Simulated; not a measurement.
# Slab bands of Cu(111)-(√3×√3)R30°-Tl surface alloy, part 2 of 3

Aim: the slab bands of Cu(111)-(√3×√3)R30°-Tl surface alloy, with their weight on the outer layers.

Plane-wave DFT, LDA, built-in PAW (the session's first sound run).

So far, work function, upper face (eV): step 2 (relaxing the slab) 4.45.

## Step 3: Bands and layer weights

Projections on the atoms tell how each level spreads over the atomic layers. In a slab this thin or layered, weight on the outer layers doesn't make a level a surface state.

input.yaml reads:

```yaml
crystal:
  lattice:
    - [4.4213289857, 0.0, 0.0]
    - [2.2106644929, 3.8289832201, 0.0]
    - [0.0, 0.0, 26.9369378871]
  atoms:
    - { symbol: Cu, position: [1.7e-09, 0.3333333317, 0.3341137006] }
    - { symbol: Cu, position: [0.3333333317, 0.6666666667, 0.3341137006] }
    - { symbol: Cu, position: [0.6666666667, 1.7e-09, 0.3341137006] }
    - { symbol: Cu, position: [0.0, 0.0, 0.4114882886] }
    - { symbol: Cu, position: [0.3333333333, 0.3333333333, 0.4114882886] }
    - { symbol: Cu, position: [0.6666666667, 0.6666666667, 0.4114882886] }
    - { symbol: Cu, position: [-0.0006866225, 0.6666666667, 0.4849644017] }
    - { symbol: Cu, position: [0.3340199558, -0.0006866225, 0.4849644017] }
    - { symbol: Cu, position: [0.6666666667, 0.3340199558, 0.4849644017] }
    - { symbol: Cu, position: [-1.75973e-05, 0.3333509306, 0.558672905] }
    - { symbol: Cu, position: [0.3333509306, 0.6666666667, 0.558672905] }
    - { symbol: Cu, position: [0.6666666667, -1.75973e-05, 0.558672905] }
    - { symbol: Cu, position: [0.0, 0.0, 0.6318542874] }
    - { symbol: Cu, position: [0.3333333333, 0.3333333333, 0.6318542874] }
    - { symbol: Tl, position: [0.6666666667, 0.6666666667, 0.6596104945] }
kpoints:
  mp_grid: { grid: [12, 12, 1] }
  band_path:
    path: [[0, 0, 0], [0.5, 0, 0], [0.66666667, 0.33333333, 0], [0, 0, 0]]
    npoints: 24
hamiltonian:
  xc: lda
scf:
  occupations: { method: fermi_dirac, width: 0.05 }
  convergence: { dr2_threshold: 1.0e-09 }
efield:
  axis: 3
  dipole_correction: true
  ramp_position: 0.97
  ramp_width: 0.06
output:
  fatbands: true
  dos: { projected: true, e_range: [-8, 5] }
  write_potential: true
  write_density: true
  volumetric_format: npy
  elf: true
```

Run with:

```console
> dft run input.yaml --threads 4 --pin off --max-ram 12288MiB --backend cpu --events-out ev --progress --plain --runs-dir out
```

Numbers of over 12 decimals in the logs are rounded to 6 here.

What it wrote:

```text
[...]
Crystal: 15 atoms, lattice volume = 456.021 Å³
Basis set: ecut = 420 eV, 8965 PW (Γ)
Bands: 168, of which v1, the nominal top of the filled ones, is band 140 counted from 1 (139 counted from 0)
Symmetry: 6 space group operations
[...]
k-points: 19 of 144 (time reversal used)
[...]
SCF iter   1: F=—  HF=-102923.262444 eV  |F-HF|=—  |Δ(HF+E_count)|=         —  Δρ=1.43e-2  dr2=5.80e-1  ethr=1.77e-3  p=0.071 e·Å  D=2.82e-2 V/Å  ΔV_dip=-0.76 eV  dr2_dipole=4.51e-2  V_vac-E_F(+/−)=4.29/5.05 eV  ⟨swp⟩=7.4  Hψ=13348  notcnv=0  defer=231
[...]
SCF iter  14: F=-102923.169641 eV  HF=-102923.169641 eV  |F-HF|=1.18e-9  |Δ(HF+E_count)|=  2.18e-10  Δρ=3.88e-7  dr2=4.97e-10  ethr=1.00e-12  p=0.064 e·Å  D=2.56e-2 V/Å  ΔV_dip=-0.69 eV  dr2_dipole=5.42e-11  V_vac-E_F(+/−)=4.45/5.13 eV  ⟨swp⟩=3.7  Hψ=7352  notcnv=0
SCF 1 converged in 14 iterations: F = -102923.169641 eV  dr2 = 4.97e-10
[...]
NSCF: frozen V_eff on 73 k-points
efield: sawtooth ramp at fractional position 0.9700 (kept from the solve that this one continues, or follows in the run), width 0.0600; the density the first Hamiltonian is built on has a dipole p = 0.064 e·Å; the dipole correction subtracts the counter field D = 2.56e-2 V/Å, which shifts the + side's vacuum level by -0.69 eV against the − side's; the planar-averaged density in the ramp window peaks in size at 1.1e-5 e/Å³
[...]
SCF converged after 14 iterations
Free energy (F): -102923.169641 eV
[...]
Internal energy: -102923.129866 eV  (E = F + TS)
E sigma→0 (E₀):  -102923.149753 eV
Entropy (-TS):   -0.039775 eV (-2.652 meV/atom)
Fermi energy:    3.810960 eV
Dipole field:    D = 0.025584 V/Å  (p = 0.064476 e·Å, saw-weighted, corrected)
Work function:   Φ+ = 4.4453 eV   Φ− = 5.1344 eV
[...]
--- Band table (eV; the first three rows and the last of 19) ---
  k-point 0: bands = [... 136 lower, 3.2890, 6.5584, 6.9709, 6.9927, 6.9927, 7.0054, 7.0054, 7.0645, ... 24 higher]
  k-point 1: bands = [... 136 lower, 3.5019, 5.4785, 5.9932, 6.1170, 6.2573, 6.5771, 6.9068, 6.9370, ... 24 higher]
  k-point 2: bands = [... 136 lower, 3.9688, 4.2426, 4.7137, 5.3063, 5.5681, 5.6390, 5.9250, 6.4403, ... 24 higher]
  k-point 18: bands = [... 136 lower, 2.2270, 2.2434, 2.3935, 2.3935, 3.5098, 3.7972, 3.7972, 5.2937, ... 24 higher]
```

The job ended after 7 min (4 threads of Arm Neoverse V1, shared host; peak memory 4.2 GiB).

This step gave:

```yaml
energy_at_zero_smearing: -102923.1498 eV
work_function_upper_face: 4.445 eV
work_function_lower_face: 5.134 eV
dipole_along_the_normal: 0.06448 e·Å
step_between_the_vacuum_levels: -0.6892 eV
```

The density of states has structure finer than the step of the table below, so its rows give means over 0.5 eV, whole bins alone (the curve runs from -8 to 2 eV). Peaks (eV: height): -3.37: 58.4, -3.24: 62.4, -3.08: 74.0, -2.95: 92.4, -2.75: 60.8, -2.04: 66.2, -1.68: 74.3.

Density of states against energy, zero at the Fermi level; means over each step:

| energy (eV) | density of states (states/eV a cell) |
| --- | --- |
| -7.5 | 2.57 |
| -7.0 | 2.22 |
| -6.5 | 2.44 |
| -6.0 | 2.86 |
| -5.5 | 5.89 |
| -5.0 | 12.0 |
| -4.5 | 22.3 |
| -4.0 | 26.3 |
| -3.5 | 41.4 |
| -3.0 | 50.5 |
| -2.5 | 45.2 |
| -2.0 | 50.7 |
| -1.5 | 30.4 |
| -1.0 | 6.03 |
| -0.5 | 4.88 |
| 0.0 | 4.98 |
| 0.5 | 4.56 |
| 1.0 | 4.79 |
| 1.5 | 3.91 |

Projected DOS per atom over height of the atomic layer and energy from the Fermi level. Layers: Cu3 Cu3 Cu3 Cu3 Cu2 Tl from below.

Values in states/eV, 22 rows by 6 columns, each cell a mean:
```
0.17 0.17 0.16 0.14 0.10 0.65
0.16 0.16 0.14 0.13 0.11 0.68
0.21 0.20 0.18 0.18 0.12 0.74
0.24 0.21 0.20 0.20 0.13 0.71
0.29 0.25 0.24 0.25 0.18 0.73
0.32 0.26 0.26 0.26 0.20 0.61
0.41 0.32 0.33 0.36 0.30 0.65
2.28 1.72 1.24 0.90 0.44 0.44
5.16 3.86 3.80 3.91 2.56 0.40
3.79 2.80 2.96 3.48 3.74 0.45
4.67 2.96 2.62 2.86 3.57 0.51
2.32 3.10 3.44 3.06 4.32 0.48
1.81 2.33 2.38 2.39 3.88 0.53
1.13 2.19 1.88 2.28 1.75 0.26
0.66 1.75 1.89 1.72 0.84 0.38
0.37 0.90 1.18 0.82 0.32 0.23
0.26 0.38 0.51 0.46 0.23 0.30
0.17 0.21 0.24 0.27 0.11 0.20
0.12 0.21 0.21 0.21 0.08 0.23
0.09 0.15 0.17 0.11 0.05 0.22
0.10 0.16 0.16 0.10 0.09 0.56
0.03 0.12 0.12 0.11 0.14 0.74
```
Columns: height of the atomic layer (Å) from 9 to 17.8 (not evenly spaced); rows upwards: energy from the Fermi level (eV) from -7.96 to 1.95.

Shares of the projected weight; 6 atomic layers. The electronic bands at the labelled points (eV, zero at the Fermi level):

| point | band 137 | band 138 | band 139 | band 140 | band 141 | band 142 | band 143 | band 144 |
| --- | --- | --- | --- | --- | --- | --- | --- | --- |
| Γ | -0.52 | 2.75 | 3.16 | 3.18 | 3.18 | 3.19 | 3.19 | 3.25 |
| halfway | -0.51 | -0.15 | 0.63 | 0.71 | 0.81 | 1.16 | 1.55 | 1.97 |
| M | -1.34 | -0.77 | -0.59 | -0.47 | 0.16 | 0.67 | 0.93 | 1.17 |
| halfway | -1.47 | -1.43 | -1.03 | -0.59 | -0.38 | -0.37 | 0.96 | 1.20 |
| K | -1.58 | -1.57 | -1.42 | -1.42 | -0.30 | -0.01 | -0.01 | 1.48 |
| halfway | -0.55 | -0.35 | -0.17 | -0.12 | 0.54 | 0.73 | 1.10 | 1.91 |
| Γ | -0.52 | 2.75 | 3.16 | 3.18 | 3.18 | 3.19 | 3.19 | 3.25 |

Of the projections kept (top two layers, bottom two layers, interior), the largest for each band there; the rest of the weight can lie on other orbitals:

| point | band 137 | band 138 | band 139 | band 140 | band 141 | band 142 | band 143 | band 144 |
| --- | --- | --- | --- | --- | --- | --- | --- | --- |
| Γ | bottom two layers 0.55 | top two layers 0.85 | top two layers 0.44 | interior 0.67 | interior 0.67 | interior 0.51 | interior 0.51 | top two layers 0.47 |
| M | bottom two layers 1.00 | top two layers 0.63 | bottom two layers 0.41 | bottom two layers 0.43 | interior 0.49 | interior 0.42 | bottom two layers 0.49 | bottom two layers 0.42 |
| K | bottom two layers 0.74 | bottom two layers 0.63 | bottom two layers 0.41 | bottom two layers 0.41 | bottom two layers 0.43 | bottom two layers 0.42 | bottom two layers 0.42 | top two layers 0.50 |
| Γ | bottom two layers 0.55 | top two layers 0.85 | top two layers 0.44 | interior 0.67 | interior 0.67 | interior 0.51 | interior 0.51 | top two layers 0.47 |

Surface states, by row:

| point | level (eV from the Fermi level) | share on the top two layers | share on the bottom two layers |
| --- | --- | --- | --- |
| Γ | -2.781 | 0.001727 | 0.9903 |
| Γ | -2.781 | 0.001727 | 0.9903 |
| Γ | -2.723 | 1.21e-4 | 0.9902 |
| Γ | -2.722 | 0.002857 | 0.9805 |
| Γ | -2.707 | 0.01342 | 0.9143 |
| Γ | -2.707 | 0.01342 | 0.9143 |
| K | -1.708 | 0.001396 | 0.924 |
| K | -1.708 | 0.001396 | 0.924 |
| M | -1.341 | 1.07e-4 | 0.9965 |
| M | -0.7665 | 0.6335 | 0.299 |

Valence density in the ca plane at fractional y = 0.667, with atoms of Cu and Tl within 0.2 Å of it. It is the smooth field of the valence electrons, not physical close to the nuclei.

Ten steps, logarithmic in the rise over the least value, from '0' (0 e/Å³) to '9' (50 e/Å³), each cell a mean:
```
00000001378621000000001110000000000000000000
00012211134310000000012221000000000000000000
00136631111100000000124442100000000000000000
00159951000000000000135653100000000000000000
00158841000000000000135542100000000000000000
11124421000000122100123331000000000000000000
41011100000001466310011110000000000000000000
62000000000002699510000000000000000000000000
52000000000001588410000000000000000000000000
21000000122111244210000000000000000000000000
00000001256521111000000000000000000000000000
00000001389731000000000000000000000000000000
```
Columns run along c (16.0 Å, from fractional 0.35 to 0.94 of the cell), rows up along a (4.4 Å). Atoms in or near the plane, at fractional coordinates: Cu at (0.41, 0.67), Cu at (0.48, 0.00), Cu at (0.56, 0.33), Tl at (0.66, 0.67).

Electrostatic potential energy in the ca plane at fractional y = 0.667, with atoms of Cu and Tl within 0.2 Å of it. With pseudopotentials it is smooth inside the atoms' cores, unlike the true potential.

Values in eV, 7 rows by 16 columns, each cell a mean:
```
  6   1   1 -33 -16   4   6   3  -8   4   8   8   8   8   9   9
  4 -32 -16   0   4   5   5  -9 -40 -10   7   8   8   8   9   9
  3 -39 -22   5   6   5   5 -13 -41 -14   7   8   8   8   9   9
 -6  -9  -1   4   4 -21  -7   0 -22   0   8   8   8   8   9   9
-19   5   6   5   2 -41 -22   5   4   7   8   8   8   8   9   9
 -6   4   5  -8  -2 -22  -8   4   6   8   8   8   8   8   9   9
  6   5   3 -39 -21   4   6   5   5   8   8   8   8   8   9   9
```
Columns run along c (16.0 Å, from fractional 0.35 to 0.94 of the cell; values clipped at the 3rd and 97th percentile), rows up along a (4.4 Å). Atoms in or near the plane, at fractional coordinates: Cu at (0.41, 0.67), Cu at (0.48, 0.00), Cu at (0.56, 0.33), Tl at (0.66, 0.67).

ELF in the ca plane at fractional y = 0.667, with atoms of Cu and Tl within 0.2 Å of it. It is the smooth field of the valence electrons, not physical close to the nuclei.

Values, 7 rows by 16 columns, each cell a mean:
```
0.23 0.20 0.22 0.37 0.24 0.26 0.21 0.23 0.34 0.34 0.15 0.01 0.00 0.00 0.00 0.00
0.23 0.35 0.24 0.21 0.21 0.24 0.21 0.27 0.16 0.38 0.23 0.03 0.00 0.00 0.00 0.00
0.23 0.48 0.29 0.26 0.24 0.23 0.21 0.27 0.06 0.37 0.24 0.03 0.00 0.00 0.00 0.00
0.20 0.20 0.20 0.23 0.24 0.24 0.19 0.24 0.33 0.36 0.18 0.02 0.00 0.00 0.00 0.00
0.26 0.25 0.24 0.24 0.24 0.55 0.29 0.27 0.30 0.25 0.08 0.01 0.00 0.00 0.00 0.00
0.20 0.23 0.23 0.19 0.20 0.25 0.22 0.25 0.25 0.15 0.03 0.00 0.00 0.00 0.00 0.00
0.22 0.24 0.24 0.48 0.27 0.25 0.24 0.25 0.28 0.20 0.05 0.00 0.00 0.00 0.00 0.00
```
Columns run along c (16.0 Å, from fractional 0.35 to 0.94 of the cell), rows up along a (4.4 Å). Atoms in or near the plane, at fractional coordinates: Cu at (0.41, 0.67), Cu at (0.48, 0.00), Cu at (0.56, 0.33), Tl at (0.66, 0.67).

The work function of the upper face is 4.45 eV.

## Step 4: With spin-orbit coupling

This step: plane-wave DFT, PBE, fully relativistic PAW with spin-orbit coupling.

Heavy atoms split their bands by spin-orbit coupling, so the bands are run again with fully relativistic files.

Edit input.yaml of step 3 so:

```diff
@@ -21,12 +21,11 @@
     - { symbol: Tl, position: [0.6666666667, 0.6666666667, 0.6596104945] }
-kpoints:
-  mp_grid: { grid: [12, 12, 1] }
-  band_path:
-    path: [[0, 0, 0], [0.5, 0, 0], [0.66666667, 0.33333333, 0], [0, 0, 0]]
-    npoints: 24
 hamiltonian:
-  xc: lda
+  xc: pbe
+  pseudopotentials: { kind: paw_fr }
+magnetization:
+  noncollinear: true
+  spin_orbit: true
 scf:
   occupations: { method: fermi_dirac, width: 0.05 }
-  convergence: { dr2_threshold: 1.0e-09 }
+  convergence: { dr2_threshold: 1.0e-08 }
 efield:
@@ -38,3 +37,2 @@
   fatbands: true
-  dos: { projected: true, e_range: [-8, 5] }
   write_potential: true
@@ -42,2 +40,6 @@
   volumetric_format: npy
-  elf: true
+kpoints:
+  mp_grid: { grid: [12, 12, 1] }
+  band_path:
+    path: [[0, 0, 0], [0.5, 0, 0], [0.66666667, 0.33333333, 0], [0, 0, 0]]
+    npoints: 14
```

What it wrote:

```text
[...]
non-collinear run that drives no moment, with spin-orbit: no starting moment large enough to seed its density (crystal.atoms[].spin), no starting occupations that ask for one, no magnetisation constraint and no magnetic field, so the semilocal B_xc is pinned to zero
Crystal: 15 atoms, lattice volume = 456.021 Å³
Basis set: ecut = 420 eV, 8965 PW (Γ)
Bands: 336, of which v1, the nominal top of the filled ones, is band 279 counted from 1 (278 counted from 0)
Symmetry: 6 space group operations + 6 with time reversal
[...]
k-points: 19 of 144 (time reversal used)
Projection manifold: j_resolved (fully-relativistic pseudo-atomic orbitals)
[...]
SCF iter   1: F=—  HF=-104246.972902 eV  |F-HF|=—  |Δ(HF+E_count)|=         —  Δρ=1.55e-1  dr2=7.01e1  dr2_m=0.00e0 (ungated)  ethr=3.10e-3  |M|=0.00e0 ∫|m|=0.00e0 μB  |m|>n=0.0e0 m-floor=0.0e0 τ_xc=0.0e0  β_m=1.00  p=0.000 e·Å  D=1.50e-6 V/Å  ΔV_dip=-0.00 eV  dr2_dipole=9.56e-1  V_vac-E_F(+/−)=4.43/4.43 eV  ⟨swp⟩=9.9  Hψ=36615  notcnv=0  defer=636
[...]
spin=Noncollinear: LDOS preconditioning applied to the charge; magnetization (m_x, m_y, m_z) channels mix plain (no charge-response kernel on spin).
SCF iter   2: F=—  HF=-104303.828982 eV  |F-HF|=—  |Δ(HF+E_count)|=    5.69e1  Δρ=2.82e-1  dr2=2.20e2  dr2_m=0.00e0 (ungated)  ethr=3.10e-3  |M|=0.00e0 ∫|m|=0.00e0 μB  |m|>n=0.0e0 m-floor=0.0e0 τ_xc=0.0e0  β_m=0.54  p=0.161 e·Å  D=6.37e-2 V/Å  ΔV_dip=-1.72 eV  dr2_dipole=8.81e0  V_vac-E_F(+/−)=2.15/3.86 eV  ⟨swp⟩=3.7  Hψ=16224  notcnv=0  defer=824  recentre
[...]
SCF iter  16: F=-104234.751633 eV  HF=-104234.751633 eV  |F-HF|=4.37e-10  |Δ(HF+E_count)|=  9.17e-10  Δρ=8.55e-7  dr2=3.22e-9  dr2_m=0.00e0 (ungated)  ethr=3.58e-12  |M|=0.00e0 ∫|m|=0.00e0 μB  |m|>n=0.0e0 m-floor=0.0e0 τ_xc=0.0e0  p=0.058 e·Å  D=2.29e-2 V/Å  ΔV_dip=-0.62 eV  dr2_dipole=7.45e-11  V_vac-E_F(+/−)=4.17/4.78 eV  ⟨swp⟩=3.7  Hψ=19057  notcnv=0
SCF 1 converged in 16 iterations: F = -104234.751633 eV  dr2 = 3.22e-9
[...]
SCF converged after 16 iterations
Magnetization: |M| = 0.0000 μB,  M = (+0.0000, +0.0000, +0.0000) μB
Absolute magnetization: 0.0000 μB (∫|m|)
  site 0: m = (+0.0000, +0.0000, +0.0000) μB, |m| = 0.0000 μB  (R = 1.05 Å)
  site 1: m = (+0.0000, +0.0000, +0.0000) μB, |m| = 0.0000 μB  (R = 1.05 Å)
  site 2: m = (+0.0000, +0.0000, +0.0000) μB, |m| = 0.0000 μB  (R = 1.05 Å)
  site 3: m = (+0.0000, +0.0000, +0.0000) μB, |m| = 0.0000 μB  (R = 1.02 Å)
  site 4: m = (+0.0000, +0.0000, +0.0000) μB, |m| = 0.0000 μB  (R = 1.02 Å)
  site 5: m = (+0.0000, +0.0000, +0.0000) μB, |m| = 0.0000 μB  (R = 1.02 Å)
  site 6: m = (+0.0000, +0.0000, +0.0000) μB, |m| = 0.0000 μB  (R = 1.02 Å)
  site 7: m = (+0.0000, +0.0000, +0.0000) μB, |m| = 0.0000 μB  (R = 1.02 Å)
  site 8: m = (+0.0000, +0.0000, +0.0000) μB, |m| = 0.0000 μB  (R = 1.02 Å)
  site 9: m = (+0.0000, +0.0000, +0.0000) μB, |m| = 0.0000 μB  (R = 1.02 Å)
  site 10: m = (+0.0000, +0.0000, +0.0000) μB, |m| = 0.0000 μB  (R = 1.02 Å)
  site 11: m = (+0.0000, +0.0000, +0.0000) μB, |m| = 0.0000 μB  (R = 1.02 Å)
  site 12: m = (+0.0000, +0.0000, +0.0000) μB, |m| = 0.0000 μB  (R = 1.02 Å)
  site 13: m = (+0.0000, +0.0000, +0.0000) μB, |m| = 0.0000 μB  (R = 1.02 Å)
  site 14: m = (+0.0000, +0.0000, +0.0000) μB, |m| = 0.0000 μB  (R = 1.10 Å)
Free energy (F): -104234.751633 eV
[...]
Internal energy: -104234.710783 eV  (E = F + TS)
E sigma→0 (E₀):  -104234.731208 eV
Entropy (-TS):   -0.040849 eV (-2.723 meV/atom)
Fermi energy:    4.173942 eV
Dipole field:    D = 0.022900 V/Å  (p = 0.057710 e·Å, saw-weighted, corrected)
Work function:   Φ+ = 4.1655 eV   Φ− = 4.7823 eV
[...]
--- Band table (eV; the first three rows and the last of 19) ---
  k-point 0: bands = [... 275 lower, 6.7252, 7.2028, 7.2028, 7.3320, 7.3320, 7.3548, 7.3548, 7.3683, ... 53 higher]
  k-point 1: bands = [... 275 lower, 5.8777, 6.2576, 6.3205, 6.4527, 6.5013, 6.6026, 6.6364, 6.8664, ... 53 higher]
  k-point 2: bands = [... 275 lower, 4.6504, 5.0557, 5.0823, 5.6231, 5.6558, 5.8652, 5.9168, 6.0266, ... 53 higher]
  k-point 18: bands = [... 275 lower, 2.6407, 2.7579, 2.7579, 2.7939, 2.8132, 3.8846, 3.8846, 4.1365, ... 53 higher]
```

Wall time 52 min (4 threads); peak memory 11 GiB.

This step gave:

```yaml
energy_at_zero_smearing: -104234.7312 eV
work_function_upper_face: 4.165 eV
work_function_lower_face: 4.782 eV
dipole_along_the_normal: 0.05771 e·Å
step_between_the_vacuum_levels: -0.6168 eV
```

Shares of the projected weight; 6 atomic layers. The electronic bands at the labelled points (eV, zero at the Fermi level):

| point | band 277 | band 278 | band 279 | band 280 | band 281 | band 282 | band 283 | band 284 |
| --- | --- | --- | --- | --- | --- | --- | --- | --- |
| Γ | 3.03 | 3.03 | 3.16 | 3.16 | 3.18 | 3.18 | 3.19 | 3.19 |
| halfway | 0.57 | 0.62 | 0.70 | 0.72 | 0.78 | 0.83 | 1.14 | 1.16 |
| M | -0.57 | -0.57 | -0.45 | -0.45 | 0.14 | 0.14 | 0.66 | 0.66 |
| halfway | -1.02 | -1.00 | -0.59 | -0.56 | -0.43 | -0.37 | -0.34 | -0.32 |
| K | -1.42 | -1.42 | -1.38 | -1.36 | -0.29 | -0.29 | -0.04 | -0.04 |
| halfway | -0.18 | -0.14 | -0.10 | -0.10 | 0.52 | 0.55 | 0.73 | 0.73 |
| Γ | 3.03 | 3.03 | 3.16 | 3.16 | 3.18 | 3.18 | 3.19 | 3.19 |

Of the projections kept (top two layers, bottom two layers, interior), the largest for each band there; the rest of the weight can lie on other orbitals:

| point | band 277 | band 278 | band 279 | band 280 | band 281 | band 282 | band 283 | band 284 |
| --- | --- | --- | --- | --- | --- | --- | --- | --- |
| Γ | top two layers 0.75 | top two layers 0.75 | top two layers 0.44 | top two layers 0.44 | interior 0.79 | interior 0.79 | interior 0.75 | interior 0.75 |
| M | bottom two layers 0.41 | bottom two layers 0.41 | bottom two layers 0.43 | bottom two layers 0.43 | interior 0.48 | interior 0.48 | interior 0.42 | interior 0.42 |
| K | bottom two layers 0.42 | bottom two layers 0.42 | bottom two layers 0.42 | bottom two layers 0.41 | bottom two layers 0.42 | bottom two layers 0.42 | bottom two layers 0.42 | bottom two layers 0.42 |
| Γ | top two layers 0.75 | top two layers 0.75 | top two layers 0.44 | top two layers 0.44 | interior 0.79 | interior 0.79 | interior 0.75 | interior 0.75 |

Surface states, by row:

| point | level (eV from the Fermi level) | share on the top two layers | share on the bottom two layers |
| --- | --- | --- | --- |
| Γ | -2.707 | 0.005666 | 0.9868 |
| Γ | -2.707 | 0.005666 | 0.9868 |
| Γ | -2.65 | 9.86e-4 | 0.9747 |
| Γ | -2.65 | 9.86e-4 | 0.9747 |
| Γ | -2.589 | 0.008132 | 0.9008 |
| Γ | -2.589 | 0.008132 | 0.9008 |
| Γ | -2.174 | 0.02181 | 0.8983 |
| Γ | -2.174 | 0.02181 | 0.8983 |
| Γ | -2.113 | 0.01334 | 0.9565 |
| Γ | -2.113 | 0.01334 | 0.9565 |
| K | -1.647 | 0.001139 | 0.9668 |
| M | -1.311 | 0.001232 | 0.9872 |
| M | -1.311 | 0.001232 | 0.9872 |
| M | -0.803 | 0.5913 | 0.316 |
| M | -0.803 | 0.5913 | 0.316 |

The work function of the upper face is 4.17 eV.

(Continued in part 3 of 3.)

[Logs are printed without paths, hosts, clocks, repeated set-up lines and the standing remarks that a program may print on its own settings, such as how far it seeks lower states.]

[Hosts, paths, dates, database ids (printed as entryN), source tags and the programs' standing remarks are cut or masked in the printed files.]

[Maps of the electrostatic potential energy from the program leave out the sawtooth potential of an applied field or a dipole correction, so their vacuum need not be flat; planar profiles and work functions include it.]

[The density of states shown here was stored with 400 of the rows of the run's finer table, so its peaks can read low, often by over a quarter, or be missed, and its means over a window can be off by a tenth or more.]
